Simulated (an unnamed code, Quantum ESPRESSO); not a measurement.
# MgTi in the Bh ordering: electron–phonon coupling with Quantum ESPRESSO

Wanted: phonons, linewidths and couplings of MgTi in the Bh ordering from a second program. The first relaxation steps of the session are not shown, so no cell shown is the starting entry, unless a step says so.

Method: DFT PBEsol, scalar-relativistic, plane waves, PAW, in the first sound run; inputs show where later runs differ, in the unnamed code and Quantum ESPRESSO 7.5.

Most raw output is cut from this account.

The structure was built from a prototype and need not be the compound's stable phase.

## (1) The cell after earlier relaxation steps

It takes space group P-6m2 (No. 187, hexagonal). Conventional cell: a = 2.872 Å, b = 2.872 Å, c = 5.196 Å, α = 90.00°, β = 90.00°, γ = 120.00°. Nearest to Mg lie 6 Mg at 2.87 Å and 6 Ti at 3.08 Å. Ti has 6 Ti at 2.87 Å and 6 Mg at 3.08 Å nearest. Farther neighbours are not listed.

## (2) Relaxing tightly for phonons

Residual forces and stress shift phonon frequencies, so the cell is relaxed again, with tight thresholds and the mesh and smearing of this input. Earlier relaxation steps are not shown.

The input, input.yaml:

```yaml
crystal:
  lattice:
    - [2.8716407284, 0.0, 0.0]
    - [-1.4358203642, 2.4869138214, 0.0]
    - [0.0, 0.0, 5.1958706251]
  atoms:
    - { symbol: Mg, position: [0.3333333333, 0.6666666667, 0.25] }
    - { symbol: Ti, position: [0.6666666667, 0.3333333333, 0.75] }
kpoints:
  mp_grid: { grid: [12, 12, 6] }
hamiltonian:
  xc: pbesol
scf:
  occupations: { method: methfessel_paxton, width: 0.2 }
output:
  forces: true
  stress: true
  eigenvalues: true
relax:
  adjacent_minimum: "off"
  f_tol: 0.001
  max_steps: 60
  cell: { stress_tol: 0.01 }
```

Command:

```sh
> dft run input.yaml --threads 4 --pin off --max-ram 8192MiB --backend cpu --events-out ev --progress --plain --runs-dir out
```

Run time: 5 s. Hardware: 4 threads of Arm Neoverse V1, shared host; peak memory 0.37 GiB; 18 s of CPU time.

Little changed from the start: no atom moved by 0.005 Å and no cell edge by 0.1 %.

Numbers from this step:

| Quantity | Value |
| --- | --- |
| pressure | 0.004201 GPa |
| volume per atom | 18.54 Å³ |
| metallic on mesh | yes |
| gap on the k-mesh | 0 eV |

The largest force is now zero by symmetry and the largest stress component 0.0068 GPa.

## (3) Second program, ground state

ph.x needs a tightly converged ground state on the same k mesh; the cell is that of the step before.

This step: DFT PBEsol, scalar-relativistic, plane waves, GBRV ultrasoft pseudopotentials (Quantum ESPRESSO 7.5).

The input, pw.in:

```
&control
   calculation = 'scf'
   prefix = 'x'
   outdir = './tmp'
   pseudo_dir = './pseudo'
   tprnfor = .true.
   tstress = .true.
/
&system
   ibrav = 4
   celldm(1) = 5.42279498
   celldm(3) = 1.81149546
   nat = 2
   ntyp = 2
   ecutwfc = 52.0
   ecutrho = 416.0
   occupations = 'smearing'
   smearing = 'fd'
   degauss = 0.00734986
   nbnd = 21
/
&electrons
   conv_thr = 1.0d-11
   mixing_beta = 0.5
/
ATOMIC_SPECIES
 Mg     24.3050  Mg.upf
 Ti     47.8670  Ti.upf
ATOMIC_POSITIONS crystal
 Mg     0.333333333   0.666666667   0.250000000
 Ti     0.666666667   0.333333333   0.750000000
K_POINTS automatic
 8 8 4 0 0 0
```

Command:

```sh
> OMP_NUM_THREADS=1 mpirun -n 4 pw.x -nk 4 -in pw.in > pw.x.log
```

Numbers from this step:

| Item | Value |
| --- | --- |
| pressure | 0.1153 GPa |

With these potentials, mesh and smearing the cell is at 0.12 GPa.

## (4) Second program, linear response: Fermi–Dirac smearing of 0.1 eV

ph.x gives each mode's frequency and linewidth; λ of a mode follows from Gaussian double-delta sums over the k mesh, here at four widths.

The input, ph.in:

```
phonons and couplings
&inputph
   prefix = 'x'
   outdir = './tmp'
   tr2_ph = 1.0d-15
   fildyn = 'x.dyn'
   fildvscf = 'dvscf'
   ldisp = .true.
   nq1 = 2
   nq2 = 2
   nq3 = 2
   electron_phonon = 'simple'
   el_ph_ngauss = 0
   el_ph_sigma = 0.00734986
   el_ph_nsigma = 4
   alpha_mix(1) = 0.5
   amass(1) = 24.305
   amass(2) = 47.867
/
```

Command:

```sh
> OMP_NUM_THREADS=1 mpirun -n 4 ph.x -nk 4 -in ph.in > ph.x.log
```

Numbers from this step:

* highest frequency, solved or plainly interpolated: 357.8 cm⁻¹
* omega log against width: 8.915, 5.921, 5.348, 5.255 meV, at widths 0.1 to 0.4 eV

As ph.x prints them, no sum rule imposed; at the zone centre the sum is no linewidth. Double-delta sums:

```
q1    q2    q3  star  mode  omega (meV)  lambda_q, sigma 0.1 eV  lambda_q, sigma 0.2 eV  lambda_q, sigma 0.3 eV  lambda_q, sigma 0.4 eV  half width at sigma 0.2 (meV)
 0     0     0     1     1        -2.07                       0                       0                       0                       0                        1.65e-4
 0     0     0     1     2        -2.07                       0                       0                       0                       0                        1.65e-4
 0     0     0     1     3       -1.949                       0                       0                       0                       0                        2.89e-4
 0     0     0     1     4        14.48                  0.3939                  0.1555                  0.0756                  0.0494                         0.0938
 0     0     0     1     5        14.48                  0.3939                  0.1555                  0.0756                  0.0494                         0.0938
 0     0     0     1     6        32.55                       0                 8.00e-4                  0.0028                  0.0069                       0.002399
 0     0  -0.5     1     1        7.315                  0.8144                  0.3328                  0.2181                  0.1886                        0.05124
 0     0  -0.5     1     2        7.315                  0.8144                  0.3328                  0.2181                  0.1886                        0.05124
 0     0  -0.5     1     3         11.5                  0.1191                  0.1079                    0.06                  0.0419                        0.04103
 0     0  -0.5     1     4         11.5                  0.1191                  0.1079                    0.06                  0.0419                        0.04103
 0     0  -0.5     1     5        21.26                  0.0602                  0.0551                  0.0313                  0.0241                        0.07167
 0     0  -0.5     1     6        27.54                  0.0816                  0.0276                  0.0221                  0.0238                         0.0603
 0  -0.5     0     3     1         5.67                   0.404                   1.836                   4.237                   5.416                         0.1699
 0  -0.5     0     3     2        17.57                  0.1116                  0.1304                  0.1311                  0.1306                         0.1159
 0  -0.5     0     3     3        17.75                  0.0041                  0.1078                  0.1903                  0.2148                        0.09777
 0  -0.5     0     3     4        27.64                  0.0645                   0.072                  0.0652                  0.0587                         0.1583
 0  -0.5     0     3     5        28.15                  0.0059                  0.0109                   0.016                  0.0174                        0.02486
 0  -0.5     0     3     6        44.36                  0.0457                  0.0233                  0.0198                  0.0183                         0.1318
 0  -0.5  -0.5     3     1        4.332                  0.1724                   3.058                   7.221                   8.926                         0.1651
 0  -0.5  -0.5     3     2         19.8                  0.0799                  0.2466                  0.2664                   0.246                         0.2781
 0  -0.5  -0.5     3     3        23.06                   0.018                  0.0763                  0.1265                  0.1579                         0.1168
 0  -0.5  -0.5     3     4        23.93                  0.0012                  0.0127                  0.0244                  0.0287                        0.02089
 0  -0.5  -0.5     3     5        26.39                 1.00e-4                   0.001                  0.0016                  0.0017                       0.001944
 0  -0.5  -0.5     3     6        44.25                  0.0203                  0.0235                  0.0183                  0.0165                         0.1324
```

Mean over the q mesh without its centre; few wavevectors enter, so none of the widths can be taken as converged. The coupling constant λ, lambda by Gaussian width:

```
Gaussian width (eV)  coupling constant λ, lambda
              0.100                        0.685
              0.200                         2.54
              0.300                         5.37
              0.400                         6.60
```

λ runs from 0.685 at 0.1 eV to 6.60 at 0.4 eV.

## (5) Resistivity: Fermi–Dirac smearing of 0.1 eV

The cheapest meshes give a first estimate and the cost of a run.

This step: DFT PBEsol, scalar-relativistic, plane waves, PAW (unnamed code).

The input, input.yaml:

```yaml
crystal:
  lattice:
    - [2.8696195236, 0.0, 0.0]
    - [-1.4348097618, 2.4851634067, 0.0]
    - [0.0, 0.0, 5.1983027261]
  atoms:
    - { symbol: Mg, position: [0.3333333333, 0.6666666667, 0.25] }
    - { symbol: Ti, position: [0.6666666667, 0.3333333333, 0.75] }
kpoints:
  mp_grid: { grid: [6, 6, 4] }
hamiltonian:
  xc: pbesol
scf:
  occupations: { method: fermi_dirac, width: 0.1 }
output:
  eigenvalues: true
phonons:
  method: dfpt
  qmesh: [2, 2, 2]
  temperatures: { t_max: 1000, t_step: 50 }
  qpath:
    path:
      - [[0.0, 0.0, 0.0], [0.5, 0.0, 0.0], [0.33333333, 0.33333333, 0.0], [0.0, 0.0, 0.0], [0.0, 0.0, 0.5], [0.5, 0.0, 0.5], [0.33333333, 0.33333333, 0.5], [0.0, 0.0, 0.5]]
      - [[0.5, 0.0, 0.5], [0.5, 0.0, 0.0]]
      - [[0.33333333, 0.33333333, 0.5], [0.33333333, 0.33333333, 0.0]]
    npoints: 10
  electrical_resistivity:
    mesh: [12, 12, 8]
    temperatures: [20.0, 50.0, 77.0, 100.0, 150.0, 200.0, 300.0, 400.0, 600.0, 800.0]
  electron_occupations: "off"
```

Command:

```sh
> dft run input.yaml --threads 4 --pin off --max-ram 8192MiB --backend cpu --events-out ev --progress --plain --runs-dir out
```

Run time: 14 s. Hardware: 4 threads; peak memory 0.44 GiB.

The run ended with an error.

The program's message: “electrical resistivity: the mode of lowest frequency at the wavevector [0.0000, -0.5000, -0.5000] is imaginary, -153.18 cm⁻¹ (written negative): the force constants describe an unstable lattice; relax …”

The run stops because a mode is imaginary on the scattering mesh, where no scattering rate is defined; denser k meshes, other smearings and, between solved wavevectors, finer q meshes show whether the instability is real.

## (6) Ground state with pw.x

This step: DFT PBEsol, scalar-relativistic, plane waves, GBRV ultrasoft pseudopotentials (Quantum ESPRESSO 7.5).

Changes to pw.in since step 3:

```diff
@@ -32,2 +32,2 @@
 K_POINTS automatic
- 8 8 4 0 0 0
+ 12 12 6 0 0 0
```

The mesh is denser.

Command:

```sh
> OMP_NUM_THREADS=1 mpirun -n 4 pw.x -nk 4 -in pw.in > pw.x.log
```

Hardware: 4 MPI ranks.

This step gave:

* pressure: 0.254 GPa

With these potentials, mesh and smearing the cell is at 0.25 GPa.

## (7) Second program, linear response: Fermi–Dirac smearing of 0.1 eV (run 2)

Changes to ph.in since step 4:

```diff
@@ -8,4 +8,4 @@
    ldisp = .true.
-   nq1 = 2
-   nq2 = 2
+   nq1 = 3
+   nq2 = 3
    nq3 = 2
```

Command:

```sh
> OMP_NUM_THREADS=1 mpirun -n 4 ph.x -nk 4 -in ph.in > ph.x.log
```

This step gave:

```
highest frequency, solved or plainly interpolated : 318.9 cm⁻¹
```

As ph.x prints them, no sum rule imposed; at the zone centre the sum is no linewidth. Double-delta sums:

```
    q1      q2    q3  star  mode  omega (meV)  lambda_q, sigma 0.1 eV  lambda_q, sigma 0.2 eV  lambda_q, sigma 0.3 eV  lambda_q, sigma 0.4 eV  half width at sigma 0.2 (meV)
     0       0     0     1     1       -2.083                       0                       0                       0                       0                        2.89e-4
     0       0     0     1     2       -2.083                       0                       0                       0                       0                        2.89e-4
     0       0     0     1     3        -1.97                       0                       0                       0                       0                        8.27e-5
     0       0     0     1     4        14.67                  0.0801                  0.0766                  0.0506                  0.0383                        0.05575
     0       0     0     1     5        14.67                  0.0801                  0.0766                  0.0506                  0.0383                        0.05575
     0       0     0     1     6        32.42                   0.006                  0.0077                  0.0098                  0.0127                         0.0275
     0       0  -0.5     1     1        7.239                  0.1743                  0.2169                   0.207                  0.1948                        0.03846
     0       0  -0.5     1     2        7.239                  0.1743                  0.2169                   0.207                  0.1948                        0.03846
     0       0  -0.5     1     3        11.53                  0.0742                  0.0628                   0.048                  0.0394                        0.02829
     0       0  -0.5     1     4        11.53                  0.0742                  0.0628                   0.048                  0.0394                        0.02829
     0       0  -0.5     1     5        21.28                  0.0283                  0.0243                   0.021                  0.0213                        0.03718
     0       0  -0.5     1     6        27.84                  0.0082                  0.0087                  0.0141                  0.0196                        0.02279
     0  0.3333     0     6     1        10.96                  0.4074                   0.418                   0.464                  0.5043                           0.17
     0  0.3333     0     6     2        13.35                  0.1174                  0.1357                  0.1364                  0.1412                        0.08176
     0  0.3333     0     6     3        17.95                  0.2745                  0.2722                  0.2576                  0.2805                         0.2967
     0  0.3333     0     6     4        25.39                  0.0089                  0.0095                  0.0109                  0.0122                        0.02064
     0  0.3333     0     6     5        29.32                  0.0529                  0.0462                  0.0362                  0.0315                         0.1342
     0  0.3333     0     6     6        38.77                  0.0177                  0.0192                  0.0189                  0.0188                        0.09756
     0  0.3333  -0.5     6     1        15.77                  0.1736                  0.1685                  0.2111                  0.2294                         0.1417
     0  0.3333  -0.5     6     2           16                  0.2477                  0.2195                   0.251                  0.2914                         0.1901
     0  0.3333  -0.5     6     3        22.31                  0.0231                   0.038                  0.0607                  0.0808                        0.06406
     0  0.3333  -0.5     6     4         23.6                  0.0017                  0.0024                  0.0029                  0.0032                       0.004508
     0  0.3333  -0.5     6     5        25.75                  0.0307                  0.0235                  0.0286                  0.0357                        0.05277
     0  0.3333  -0.5     6     6        38.57                  0.0245                  0.0216                  0.0202                  0.0196                         0.1089
0.3333  0.3333     0     2     1        9.739                   9.719                   3.794                   2.436                   1.972                          1.218
0.3333  0.3333     0     2     2        15.06                   4.175                   1.585                   1.014                  0.8238                          1.216
0.3333  0.3333     0     2     3        22.87                  0.0076                  0.0125                  0.0123                  0.0124                        0.02217
0.3333  0.3333     0     2     4        27.57                  0.0934                  0.0813                  0.0614                  0.0562                         0.2092
0.3333  0.3333     0     2     5        36.44                  0.0397                  0.0318                  0.0261                  0.0233                         0.1429
0.3333  0.3333     0     2     6        39.34                   0.021                  0.0127                   0.009                  0.0076                        0.06671
0.3333  0.3333  -0.5     2     1       -2.313                       0                       0                       0                       0                         0.6509
0.3333  0.3333  -0.5     2     2        15.24                   3.582                   1.112                  0.6956                   0.615                         0.8736
0.3333  0.3333  -0.5     2     3        22.72                  0.2632                  0.2067                  0.1809                  0.1651                         0.3612
0.3333  0.3333  -0.5     2     4        24.84                  0.1727                  0.0606                   0.046                  0.0458                         0.1267
0.3333  0.3333  -0.5     2     5        36.41                  0.0193                  0.0326                  0.0318                  0.0289                         0.1462
0.3333  0.3333  -0.5     2     6        39.54                  0.0083                  0.0059                  0.0043                  0.0041                        0.03122
```

## (8) What came out

| Item | Value |
| --- | --- |
| phonon run of the rows without a label of their own | PBEsol, q 3×3×2, k 12×12×6 |
| coupling λ by Gaussian sums at 0.2 eV, Quantum ESPRESSO, GBRV, cutoff 707 eV, q 2×2×2, k 8×8×4 | 2.54 |

What this shows: In the run with Fermi–Dirac smearing of 0.1 eV: a mode at q = (0.333, 0.333, -0.5) is imaginary, 18.7i cm⁻¹, so the lattice is unstable on these meshes and at this level, and no λ is read from its Gaussian sums. Under gradient-corrected functionals ph.x can misplace modes where the density is low; no frozen-phonon run checks these frequencies. In the last run that gave them, λ from the Gaussian sums still varies by a factor of 9.6 between widths of 0.1 and 0.4 eV; these sums hold few wavevectors and leave out the zone centre. The phonon runs are not spin-polarised. The structure was built by hand as an ordered model, and its stability against other phases was not tested.

[Logs are printed without paths, hosts, clocks, repeated set-up lines and the standing remarks that a program may print on its own settings, such as how far it seeks lower states.]

[Hosts, paths, dates, database ids (printed as entryN), source tags and the programs' standing remarks are cut or masked in the printed files.]
